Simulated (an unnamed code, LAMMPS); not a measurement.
# Molecular dynamics of glassy 74TiO2-26ZrO2 (mol %) (105 atoms), part 2 of 3

Aim: follow glassy 74TiO2-26ZrO2 (mol %) (105 atoms) for a short time with forces from DFT, then look at structure and electrons in the last frame.

unnamed code; Kohn-Sham DFT, r2SCAN, PAW (set soft_2), plane waves.

The cell: 26 Ti, 9 Zr and 70 O. The quench rate of 50 K/ps far exceeds what a furnace or splat quench reaches. The starting topology of bonds comes from the classical model. Only the Γ point is sampled, in a cell whose shortest periodic width is 11 Å.

So far. Step 3 (Dynamics started at 900 K): Mean square displacement from the first frame to the last: Ti 0.062 Å², Zr 0.074 Å², O 0.083 Å².

### 3. Dynamics started at 900 K (continued)

The mean square displacement by time lag:

```csv
time lag (fs),O (Å²),Ti (Å²),Zr (Å²)
1.0,8.8e-5,3.5e-5,2.5e-5
2.0,3.5e-4,1.4e-4,9.9e-5
3.0,7.8e-4,3.1e-4,2.2e-4
5.0,0.00213,8.6e-4,6.1e-4
7.0,0.00409,0.00167,0.00119
9.0,0.00657,0.00271,0.00195
10.0,0.00798,0.00332,0.00240
12.0,0.0111,0.00469,0.00342
13.0,0.0128,0.00544,0.00399
14.0,0.0146,0.00624,0.00461
16.0,0.0182,0.00795,0.00595
18.0,0.0221,0.00978,0.00743
20.0,0.0261,0.0117,0.00906
21.0,0.0281,0.0127,0.00993
23.0,0.0321,0.0148,0.0118
24.0,0.0340,0.0158,0.0127
25.0,0.0360,0.0169,0.0137
27.0,0.0399,0.0190,0.0158
29.0,0.0437,0.0212,0.0180
31.0,0.0474,0.0233,0.0203
32.0,0.0492,0.0244,0.0215
34.0,0.0527,0.0265,0.0239
```

Over the second half of 68 fs the temperature averages 615 K with swings of 22 K r.m.s. The conserved energy stays within 0.072 meV/atom, peak to peak. From first frame to last O has the largest mean square displacement, 0.083 Å² at the end; the farthest move is 0.74 Å. The mean temperature of 615 K lies well off the 900 K of the input, so the thermostat hasn't yet brought the run to equilibrium. The count of bonds goes from 182 in the first frame to 185 in the last, by one set of cutoffs: 3 pairs passed out of them and 6 came within. The run spans 0.07 ps, too short for its means to be equilibrium values.

### 4. Local order late in the run

The g(r) is a mean over the second half; what follows it is taken at the last frame.

Density 3.89 g/cm³, 12.94 Å³ an atom.

Mean of 19 frames. Pair distribution functions g(r), in bins of 0.2 Å:

```csv
r (Å),total,O-O,O-Ti,O-Zr,Ti-Ti,Ti-Zr,Zr-Zr
1.60,0.05,0.00,0.14,0.00,0.00,0.00,0.00
1.80,1.80,0.00,5.33,0.39,0.00,0.00,0.00
2.00,1.79,0.00,3.97,4.18,0.00,0.00,0.00
2.20,0.70,0.01,0.57,4.46,0.00,0.00,0.00
2.40,0.41,0.45,0.27,1.03,0.00,0.00,0.00
2.60,0.85,1.77,0.11,0.24,0.00,0.00,0.00
2.80,1.27,2.69,0.15,0.08,0.20,0.00,0.00
3.00,1.10,2.01,0.37,0.16,0.43,0.91,0.00
3.20,0.94,1.33,0.45,0.28,0.95,2.54,1.44
3.40,0.87,0.97,0.61,0.39,2.09,1.45,1.01
3.60,1.08,0.75,0.83,1.02,3.20,3.46,1.82
3.80,1.04,0.62,1.34,1.11,1.28,2.66,0.15
4.00,0.96,0.68,1.33,1.05,0.76,1.00,1.21
4.20,1.06,0.65,1.68,1.37,0.62,0.47,0.45
4.40,1.03,0.62,1.55,1.10,1.09,1.18,0.32
4.60,0.95,0.82,1.16,1.20,0.72,0.44,0.34
4.80,1.06,1.04,0.97,1.78,0.67,0.82,0.15
5.00,1.09,1.16,1.04,1.39,0.80,0.49,0.36
5.20,1.01,1.31,0.72,0.65,1.26,0.91,0.58
5.40,1.02,1.37,0.77,0.62,0.82,0.71,1.27
```

Bonds by pair of elements; cutoffs follow the first minimum of g(r), held within bounds set by covalent radii, and pairs that aren't listed don't count as bonded:

```csv
pair A-B,cutoff (Å),bonds,mean length (Å),spread (Å),shortest (Å),B about A,A about B
O-Ti,2.64,130,1.95,0.187,1.67,1.86,5
O-Zr,2.82,55,2.15,0.169,1.89,0.786,6.11
```

How many atoms have how many bonded neighbours:

```csv
element,mean,2,3,4,5,6,7
O,2.64,28,39,3,0,0,0
Ti,5,0,0,7,13,5,1
Zr,6.11,0,0,0,1,6,2
```

Bond angles, per cent of each kind in bins of 5°:

```csv
angle (°),O-Ti-O,O-Zr-O,Ti-O-Zr,Ti-O-Ti
55–60,0.4,0.0,0.0,0.0
60–65,0.4,0.7,0.0,0.0
65–70,1.1,3.5,0.0,0.0
70–75,3.4,11.3,0.0,0.0
75–80,4.9,12.0,0.0,0.0
80–85,8.6,10.6,1.2,0.0
85–90,13.1,7.0,3.6,2.8
90–95,10.8,6.3,12.0,2.8
95–100,8.6,5.6,4.8,9.7
100–105,9.0,7.8,8.4,5.6
105–110,7.1,2.8,9.6,6.9
110–115,4.9,2.1,4.8,6.9
115–120,6.7,4.2,3.6,4.2
120–125,4.1,2.1,13.3,8.3
125–130,3.0,2.1,10.8,12.5
130–135,1.1,2.1,10.8,5.6
135–140,1.1,4.2,3.6,9.7
140–145,0.4,1.4,4.8,8.3
145–150,0.4,3.5,2.4,4.2
150–155,1.1,2.8,3.6,2.8
155–160,2.2,2.8,1.2,5.6
160–165,2.2,0.7,1.2,1.4
165–170,3.0,0.7,0.0,0.0
170–175,1.9,3.5,0.0,2.8
175–180,0.7,0.0,0.0,0.0
```

Bond angles (no mean is given where the spread exceeds 20°):

```csv
angle,count,mean (°),spread (°)
O-Ti-O,268,-,-
O-Zr-O,142,-,-
Ti-O-Zr,83,118,19.2
Ti-O-Ti,72,-,-
Zr-O-Zr,8,116,16.6
```

Bond length by coordination (bonds to H left out):

```csv
element,coordination,atoms,mean bond length (Å)
O,2,28,1.87
O,3,39,2.06
O,4,3,2.18
Ti,4,7,1.85
Ti,5,13,1.94
Ti,6,5,2.02
Ti,7,1,2.17
Zr,5,1,2.10
Zr,6,6,2.14
Zr,7,2,2.20
```

For some of the pairs, g(r) has its first main peak near 2.8 Å (O-O), 1.9 Å (O-Ti), 2.1 Å (O-Zr) and 3.6 Å (Ti-Ti). With the cutoffs above, 56 % of O atoms have 3, 50 % of Ti atoms have 5 and 67 % of Zr atoms have 6 bonded neighbours.

### 5. Single point at the last frame

The last frame is solved once more, with the analyses that the dynamics left out.

Contents of input.yaml:

```yaml
crystal:
  lattice:
    - [11.07581, 0.0, 0.0]
    - [0.0, 11.07581, 0.0]
    - [0.0, 0.0, 11.07581]
  atoms:
    - { symbol: Ti, position: [0.18797, 0.17972, 0.66839] }
    - { symbol: Ti, position: [0.61326, 0.60198, 0.72004] }
    - { symbol: Ti, position: [0.70843, 0.86679, 0.7802] }
    - { symbol: Ti, position: [0.36934, 0.1616, 0.42133] }
    - { symbol: Ti, position: [0.43291, 0.00289, 0.68054] }
    - { symbol: Ti, position: [0.34073, 0.93746, 0.19318] }
    - { symbol: Ti, position: [0.57006, 0.55981, 0.38694] }
    - { symbol: Ti, position: [0.5572, 0.94059, 0.4042] }
    - { symbol: Ti, position: [0.22748, 0.39457, 0.2179] }
    - { symbol: Ti, position: [0.6307, 0.25464, 0.25748] }
    - { symbol: Ti, position: [0.49612, 0.53218, 0.08833] }
    - { symbol: Ti, position: [0.75796, 0.25595, 0.61214] }
    - { symbol: Ti, position: [0.87315, 0.34141, 0.38542] }
    - { symbol: Ti, position: [0.79704, 0.72319, 0.23096] }
    - { symbol: Ti, position: [0.44648, 0.30479, 0.6906] }
    - { symbol: Ti, position: [0.18914, 0.37684, 0.92251] }
    - { symbol: Ti, position: [0.04926, 0.72831, 0.60496] }
    - { symbol: Ti, position: [0.84696, 0.55661, 0.96438] }
    - { symbol: Ti, position: [0.2102, 0.91927, 0.81233] }
    - { symbol: Ti, position: [0.71053, 0.01639, 0.11383] }
    - { symbol: Ti, position: [0.85436, 0.96653, 0.49851] }
    - { symbol: Ti, position: [0.27923, 0.4881, 0.5121] }
    - { symbol: Ti, position: [0.02386, 0.99587, 0.06912] }
    - { symbol: Ti, position: [0.36677, 0.62692, 0.8033] }
    - { symbol: Ti, position: [0.01207, 0.41825, 0.67513] }
    - { symbol: Ti, position: [0.12377, 0.79104, 0.28069] }
    - { symbol: Zr, position: [0.42448, 0.15899, 0.99672] }
    - { symbol: Zr, position: [0.32102, 0.76757, 0.4933] }
    - { symbol: Zr, position: [0.15417, 0.68239, 0.97875] }
    - { symbol: Zr, position: [0.54104, 0.80346, 0.05843] }
    - { symbol: Zr, position: [0.92961, 0.2639, 0.0922] }
    - { symbol: Zr, position: [0.09712, 0.10977, 0.3384] }
    - { symbol: Zr, position: [0.9317, 0.11199, 0.79478] }
    - { symbol: Zr, position: [0.80069, 0.63414, 0.53373] }
    - { symbol: Zr, position: [0.6741, 0.30756, 0.9391] }
    - { symbol: O, position: [0.57971, 0.94523, 0.73114] }
    - { symbol: O, position: [0.08127, 0.81255, 0.72731] }
    - { symbol: O, position: [0.18416, 0.17031, 0.50866] }
    - { symbol: O, position: [0.15422, 0.68708, 0.16195] }
    - { symbol: O, position: [0.50187, 0.92185, 0.24732] }
    - { symbol: O, position: [0.11647, 0.04757, 0.75447] }
    - { symbol: O, position: [0.71378, 0.73827, 0.668] }
    - { symbol: O, position: [0.73617, 0.25442, 0.44607] }
    - { symbol: O, position: [0.7972, 0.32196, 0.21454] }
    - { symbol: O, position: [0.13805, 0.76769, 0.45756] }
    - { symbol: O, position: [0.13556, 0.93503, 0.2058] }
    - { symbol: O, position: [0.11973, 0.91268, 0.96331] }
    - { symbol: O, position: [0.84008, 0.39539, 0.97806] }
    - { symbol: O, position: [0.80163, 0.60778, 0.11355] }
    - { symbol: O, position: [0.6682, 0.78776, 0.91577] }
    - { symbol: O, position: [0.56798, 0.45065, 0.28338] }
    - { symbol: O, position: [0.29143, 0.79963, 0.31341] }
    - { symbol: O, position: [0.8637, 0.50896, 0.42541] }
    - { symbol: O, position: [0.49909, 0.80317, 0.46973] }
    - { symbol: O, position: [0.03028, 0.14267, 0.17484] }
    - { symbol: O, position: [0.3249, 0.07848, 0.11468] }
    - { symbol: O, position: [0.26526, 0.64361, 0.62761] }
    - { symbol: O, position: [0.51558, 0.2628, 0.85178] }
    - { symbol: O, position: [0.839, 0.95921, 0.80145] }
    - { symbol: O, position: [0.71674, 0.53517, 0.82892] }
    - { symbol: O, position: [0.25693, 0.25329, 0.27536] }
    - { symbol: O, position: [0.94659, 0.76566, 0.29294] }
    - { symbol: O, position: [0.49582, 0.22043, 0.33747] }
    - { symbol: O, position: [0.78716, 0.2256, 0.79045] }
    - { symbol: O, position: [0.95837, 0.59289, 0.64107] }
    - { symbol: O, position: [0.3602, 0.02015, 0.83914] }
    - { symbol: O, position: [0.70947, 0.67976, 0.37666] }
    - { symbol: O, position: [0.08538, 0.35949, 0.07375] }
    - { symbol: O, position: [0.24847, 0.31768, 0.76136] }
    - { symbol: O, position: [0.35064, 0.4504, 0.13266] }
    - { symbol: O, position: [0.64098, 0.53484, 0.55775] }
    - { symbol: O, position: [0.46007, 0.63012, 0.95406] }
    - { symbol: O, position: [0.14147, 0.43079, 0.57657] }
    - { symbol: O, position: [0.77077, 0.16389, 0.03313] }
    - { symbol: O, position: [0.67797, 0.09861, 0.25509] }
    - { symbol: O, position: [0.26375, 0.76441, 0.85924] }
    - { symbol: O, position: [0.8595, 0.3792, 0.60044] }
    - { symbol: O, position: [0.9879, 0.13959, 0.95663] }
    [... 21 atom lines left out ...]
    - { symbol: O, position: [0.48157, 0.71419, 0.74423] }
    - { symbol: O, position: [0.01171, 0.28528, 0.35714] }
    - { symbol: O, position: [0.29905, 0.90271, 0.65095] }
    - { symbol: O, position: [0.03304, 0.23712, 0.68852] }
    - { symbol: O, position: [0.55432, 0.24549, 0.09501] }
    - { symbol: O, position: [0.36546, 0.8512, 0.05199] }
kpoints:
  mp_grid: { grid: [1, 1, 1] }
hamiltonian:
  xc: r2scan
scf:
  occupations: { method: fixed }
output:
  forces: true
  stress: true
  populations: intrinsic
  dos:
    method: { smearing: { sigma: 0.08 } }
    de: 0.1
    projected: { site_lists: { O: [O], Ti: [Ti], Zr: [Zr] } }
  eigenvalues: true
  write_density: true
  write_potential: true
  volumetric_format: npy
```

On the command line:

```console
$ dft run input.yaml --threads 4 --pin off --max-ram 8192MiB --backend cpu --events-out ev --progress --plain --runs-dir out
```

Numbers of over 12 decimals in the logs are rounded to 6 here.

Output:

```text
[...]
Crystal: 105 atoms, lattice volume = 1358.709 Å³
Basis set: ecut = 500 eV, 34457 PW (Γ), exchange–correlation on 324×324×324 points (64 copies of the dense FFT grid, shifted against one another)
Bands: 525, of which v1, the nominal top of the filled ones, is band 420 counted from 1 (419 counted from 0)
Symmetry: 1 space group operations
[...]
k-points: 1
[...]
SCF iter   1: F=—  HF=-142820.294662 eV  |F-HF|=—  |Δ(HF+E_count)|=         —  Δρ=2.33e-2  dr2=9.13e0  dr2_τ=6.86e0  ethr=1.77e-3  ⟨swp⟩=3.0  Hψ=1701  notcnv=0  defer=97
[...]
SCF iter  13: F=-142820.686031 eV  HF=-142820.686031 eV  |F-HF|=1.66e-8  |Δ(HF+E_count)|=   5.77e-8  Δρ=1.65e-6  dr2=4.08e-8  dr2_τ=4.12e-9  ethr=1.19e-11  ⟨swp⟩=17.0  Hψ=3749  notcnv=0
SCF 1 converged in 13 iterations: F = -142820.686031 eV  dr2 = 4.08e-8
[...]
SCF converged after 13 iterations
Free energy (F): -142820.686031 eV
[...]
Internal energy: -142820.686031 eV  (E = F + TS)
E sigma→0 (E₀):  -142820.686031 eV
Fermi energy:    6.588049 eV
[...]
--- Forces (eV/Å), atoms counted from 1 ---
  atom   1  Ti    -0.90456567     1.54970294     1.35187138
  atom   2  Ti    -1.17575311    -1.33498914     0.10437589
  atom   3  Ti     0.28680071    -1.56652290     1.27046720
  atom   4  Ti    -1.70414657     1.42640303     0.34537713
  atom   5  Ti    -0.76892479    -1.49208441     1.35109805
  atom   6  Ti    -0.74332535    -0.81542801     0.03723587
  atom   7  Ti     1.85563846     2.17825834     1.34510429
  atom   8  Ti    -0.01725434    -2.22220804    -1.18803275
  atom   9  Ti    -0.92209677     0.03405058     0.10190327
  atom  10  Ti     0.35901541     0.97952438    -1.01435554
  atom  11  Ti    -0.25796851    -0.54403208     0.16139233
  atom  12  Ti    -0.44034976    -1.02713962     0.73821174
  atom  13  Ti    -3.70471035     3.25450148     0.40111236
  atom  14  Ti     1.33261867    -0.86460958     1.64650611
[...]
atom 104  O      0.19705542    -0.53411565     0.20284079
  atom 105  O      0.13246945    -0.02285455     1.84145785
  max |Σ_I F_I| component: 4.62e-4 eV/Å
--- Stress (GPa, compression-positive) ---
       -1.118299      -0.353661      -1.543793
       -0.353661       0.061379      -1.269557
       -1.543794      -1.269558      -2.906553
  P = ⅓ Tr σ = -1.3212 GPa (-13.212 kbar)
--- Band table (eV) ---
[...]
--- intrinsic populations: 105 sites ---
  site symbol       q [e]
     0     Ti     10.6131
     1     Ti     10.5913
     2     Ti     10.6378
[...]
104      O      6.6891
  spilling = 0.000000 (of n_electrons = 840.000000)
```

It took 88 s on 4 threads of Arm Neoverse V2, shared host; peak memory 4 GiB.

The run gave:

```
free energy                                      : -142820.6860 eV
free energy per atom                             : -1360.1970 eV/atom
SCF cycles                                       : 13
pressure                                         : -1.321 GPa
r.m.s. force component                           : 0.9822 eV/Å
longest force                                    : 4.947 eV/Å
Fermi energy                                     : 6.588 eV
gap (highest filled to lowest empty level) : 2.468 eV
```

Neighbours are counted within 2.64 Å (O-Ti), 2.82 Å (O-Zr), the cutoffs taken from the dynamics.

Length of the force by element and coordination:

```csv
element,coordination,atoms,mean length of the force (eV/Å),spread,least,most
O,all,70,1.31,0.679,0.127,3.40
O,2,28,1.27,0.647,0.127,2.68
O,3,39,1.34,0.715,0.433,3.40
O,4,3,1.17,0.399,0.622,1.57
Ti,all,26,1.89,0.993,0.480,4.95
Ti,4,7,2.24,0.774,0.928,3.24
Ti,5,13,1.86,1.09,0.560,4.95
Ti,6,5,1.42,0.895,0.480,3.10
Ti,7,1,2.25,0,2.25,2.25
Zr,all,9,1.74,0.803,0.873,3.71
Zr,5,1,3.71,0,3.71,3.71
Zr,6,6,1.44,0.468,0.873,2.26
Zr,7,2,1.65,0.107,1.55,1.76
```

Intrinsic-atomic-orbital charges by element and coordination:

```csv
element,coordination,atoms,mean charge (e),spread,least,most
O,all,70,-0.716,0.0613,-0.875,-0.563
O,2,28,-0.667,0.0485,-0.781,-0.563
O,3,39,-0.746,0.0418,-0.833,-0.666
O,4,3,-0.784,0.0662,-0.875,-0.719
Ti,all,26,1.40,0.0274,1.36,1.45
Ti,4,7,1.39,0.0262,1.36,1.44
Ti,5,13,1.39,0.02,1.36,1.43
Ti,6,5,1.42,0.0281,1.37,1.45
Ti,7,1,1.45,0,1.45,1.45
Zr,all,9,1.53,0.0283,1.48,1.57
Zr,5,1,1.55,0,1.55,1.55
Zr,6,6,1.53,0.0295,1.48,1.57
Zr,7,2,1.53,0.0287,1.50,1.55
```

States in the cell by windows of 1 eV, zero at the Fermi level; the larger projections on atomic orbitals stand beside the total:

```csv
from (eV),to (eV),total,O p,Ti d,Zr d
-10,-6,0.0,0.0,0.0,0.0
-6,-5,10.6,7.5,1.7,0.7
-5,-4,77.3,54.8,13.5,5.5
-4,-3,101.5,75.5,17.2,4.7
-3,-2,90.6,73.9,10.6,2.6
-2,-1,93.5,82.5,6.8,1.6
-1,0,45.8,42.3,2.1,0.5
0,1,0.7,0.6,0.0,0.0
1,2,0.0,0.0,0.0,0.0
2,3,19.3,1.7,16.3,0.8
3,4,74.0,8.3,57.3,5.2
4,5,79.1,12.7,50.3,10.5
```

The curve was stored every 0.100 eV, coarse against its broadening of 0.08 eV, so these counts are rough.

With fixed occupations the program's Fermi level is the highest filled level; weight inside the gap is the broadening of levels at its edges.

Between -26 and -10 eV lie 140 more states.

The stored curve holds about 560 of the 840 electrons; the rest, give or take the few that broadening carries across the Fermi level, lie in deeper levels below its range.

The levels nearest the highest filled one (over half full), pooled over k-points and spins:

```csv
level less the highest filled one (eV),occupation
-0.409,2
-0.389,2
-0.326,2
-0.265,2
-0.0389,2
0,2
2.47,0
2.58,0
2.64,0
2.78,0
2.86,0
2.87,0
```

Valence density in the ac plane at fractional y = 0.253, with atoms of Ti and Zr and O within 0.2 Å of it. It is the smooth field of the valence electrons, not physical close to the nuclei.

Values in e/Å³, 13 rows by 16 columns, each cell a mean:
```
0.1 0.0 0.1 0.3 2.3 1.6 0.3 0.3 0.4 0.4 1.9 1.6 0.3 0.1 0.1 0.1
0.0 0.0 0.0 0.1 0.2 0.1 0.1 1.5 4.4 1.1 0.8 0.8 0.6 0.3 0.1 0.0
0.2 0.1 0.1 0.5 0.6 0.1 0.1 0.9 2.3 0.5 0.1 0.6 3.6 1.8 0.2 0.1
3.4 1.5 0.3 0.7 0.6 0.2 0.9 1.9 0.3 0.2 0.2 0.3 1.1 0.6 0.1 0.6
2.7 1.2 0.4 0.5 0.1 0.2 0.7 1.3 0.5 1.8 1.1 2.9 5.7 0.9 0.1 0.5
0.1 0.1 0.2 0.2 0.1 0.2 0.2 0.1 0.2 0.7 0.5 2.3 4.5 0.7 0.1 0.1
0.1 0.1 0.2 0.3 0.1 0.2 0.2 0.1 0.0 0.0 0.3 2.5 2.1 0.3 0.1 0.0
1.2 0.3 0.1 0.1 0.1 0.2 0.2 0.5 0.5 0.1 0.3 3.2 2.6 0.4 0.2 0.6
2.9 0.6 0.1 0.8 1.6 0.3 0.2 2.1 2.7 0.9 1.2 0.3 0.2 0.2 0.2 1.3
0.3 0.1 0.2 2.4 4.7 0.7 0.1 0.4 0.7 4.2 7.5 1.1 0.4 0.4 0.1 0.2
0.2 0.1 0.1 0.3 0.4 0.1 0.0 0.1 0.5 1.2 1.5 0.3 0.5 0.5 0.7 0.6
0.6 0.1 0.1 0.0 0.1 0.1 0.1 0.3 3.6 3.7 0.3 0.1 0.2 0.5 3.3 3.4
0.3 0.1 0.1 0.3 1.9 1.4 0.3 0.3 1.2 1.2 0.4 0.4 0.4 0.3 1.6 1.7
```
Columns run along a (11.1 Å), rows up along c (11.1 Å). Atoms in or near the plane, at fractional coordinates: Ti at (0.63, 0.26), Ti at (0.76, 0.61), Zr at (0.93, 0.09), O at (0.74, 0.45), O at (0.52, 0.85), O at (0.26, 0.28), O at (0.03, 0.69), O at (0.55, 0.10).

(Part 2 of 3 ends here.)

[Logs are printed without paths, hosts, clocks, repeated set-up lines and the standing remarks that a program may print on its own settings, such as how far it seeks lower states.]

[Hosts, paths, dates, database ids (printed as entryN), source tags and the programs' standing remarks are cut or masked in the printed files.]
